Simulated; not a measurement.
Records of electronic-structure calculations.

### Electronic structure of Al55 Mackay icosahedron (55 atoms)

The cell holds 55 atoms: 55 Al. Its edges and angles: a = 21.744 Å, b = 21.744 Å, c = 21.744 Å, α = 90.0°, β = 90.0°, γ = 90.0°. It derives from Al. Mackay icosahedron of 55 atoms at a = 4.05 A, 12 A of vacuum; every coordinate displaced by a Gaussian of 0.05 A. Vacuum lies along a, b and c.

* method: Kohn-Sham DFT, PBE, PAW (set soft_2), plane waves
* program: unnamed code
* settings of one run: cutoff 420 eV, 1×1×1 k-mesh, Fermi-Dirac occupations, smearing width 0.1 eV
* cost: 4 runs, 5.7 min in all on 4 threads of Arm Neoverse V2, shared host (the runs of this entry)
* notes: The program’s warnings: xc potential rough in thin density. The geometry was built by rule, was displaced at random and isn’t relaxed at this level: its force components are 0.28 eV/Å r.m.s. The main run has no spin polarisation, so any moments at edges, vacancies or dangling bonds can’t form in it. The electron count is odd and the run has no spin polarisation, so levels at the top are partly filled by construction.
* free energy per atom: -536.8508 eV/atom
* r.m.s. force component: 0.283 eV/Å
* wall time of the 3 DFT runs: 5.7 min

20 levels are partly filled, by over 2 % (at Γ alone): at this level the cell shows no clear gap. Forces differ by site in this geometry: Al atoms with 6 neighbours bear 0.63 eV/Å on average, against 0.33 eV/Å for those with 8.

[Hosts, paths, dates, database ids (printed as entryN), source tags and the programs' standing remarks are cut or masked in the printed files.]
